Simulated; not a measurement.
Records of electronic-structure calculations.

### Lattice dynamics of BiB (model cell, started as CsCl type)

Symmetry: Pm-3m, No. 221, cubic system. Conventional cell: a = 3.349 Å, b = 3.349 Å, c = 3.349 Å, α = 90.00°, β = 90.00°, γ = 90.00°. B has 8 Bi at 2.90 Å nearest. Nearest to Bi lie 8 B at 2.90 Å. Farther neighbours are not listed.

* method: DFT r2SCAN, scalar-relativistic, plane waves, PAW
* program: unnamed code
* settings of one run: cutoff 500 eV, 12×12×12 k-mesh, 4×4×4 q-mesh, Methfessel-Paxton occupations, smearing width 0.2 eV
* cost: 2 runs, 22 min in all on 4 threads of Arm Neoverse V1, shared host (the runs of this entry)
* notes: The structure was built from a prototype and need not be the compound’s stable phase. The program’s warnings: eigensolver not converged and vibrations at or below zero. With no gap, or one that is small against the smearing, the frequencies hang on the k mesh and the smearing, most of all near Kohn anomalies. Spin-orbit coupling is left out, which can matter for the heavy elements here. A phonon run warned that its eigensolver left some bands unconverged in a pass. The starting cell was built on a prototype and not taken from a measurement, so the phase need not exist. These are harmonic frequencies at zero temperature: anharmonic shifts, linewidths and thermal expansion are left out.
* space group (within 0.01 Å): Pm-3m
* volume per atom: 18.8 Å³
* electronic character: no gap on this mesh
* highest optical mode at the zone centre (no LO-TO term): -129 cm⁻¹
* lowest optical zone-centre mode: -129 cm⁻¹
* lowest mode on the q mesh (acoustic modes at Γ apart): -266 cm⁻¹
* highest frequency on the path or at a solved wavevector: 244 cm⁻¹
* imaginary modes on the 4×4×4 q mesh: yes

Modes are clearly imaginary (beyond 10i cm⁻¹) at 9 of the 10 irreducible wavevectors, most at q = (0, -0.5, -0.5) (266.0i cm⁻¹), so this structure is not a minimum of the energy. The optical modes at Γ form one degenerate level at -129 cm⁻¹ (negative means imaginary).

[Hosts, paths, dates, database ids (printed as entryN), source tags and the programs' standing remarks are cut or masked in the printed files.]
